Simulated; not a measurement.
Entries from a set of simulations; values are calculated unless marked as measured.

**How much does Ti in Mo(100), 2x2 scatter?**

The cell holds 72 atoms: 71 Mo and 1 Ti. Its edges and angles: a = 6.294 Å, b = 6.294 Å, c = 28.323 Å, α = 90.0°, β = 90.0°, γ = 90.0°. It derives from Mo. Regions: lead, 40 atoms (40 Mo); scattering region, 32 atoms (31 Mo and 1 Ti). The structure is stacked along c, and the current runs across the ab planes.

- method: plane-wave DFT, PBE, PAW files; relaxation with the lead's layers held; PAW set soft_1 (and 2 further levels or steps)
- program: unnamed code
- settings of one run: cutoff 420 eV, 4×4×1 k-mesh, Fermi-Dirac occupations, smearing width 0.1 eV, face Mo(100), defect Ti, site substitutional, lateral cell 2x2, PAW set soft 1
- cost: 3 runs, 38 min in all on 4 threads of Arm Neoverse V1, shared host (the runs of this entry)
- notes: The program’s warnings: slots ram shed and symmetry narrowed by constraints.
- share of channels that pass, rigid: 0.870
- area resistance, rigid: 0.116 fΩ m²
- resistivity per at.% from the area resistance, times 3/4, rigid: 2.20 µΩ cm
- share of channels that pass, relaxed: 0.867
- area resistance, relaxed: 0.119 fΩ m²
- resistivity per at.% from the area resistance, times 3/4, relaxed: 2.27 µΩ cm

The plane of defects adds 0.12 fΩ m². Scaled to one atomic per cent that is 3.0 µΩ cm as it stands and 2.3 with the factor 3/4 for isotropic scattering on a spherical Fermi surface. These are rough estimates of the dilute value, not bounds. One Ti in each 2x2 cell reflects 13 % of the lead's channels.

[Hosts, paths, dates, database ids (printed as entryN), source tags and the programs' standing remarks are cut or masked in the printed files.]
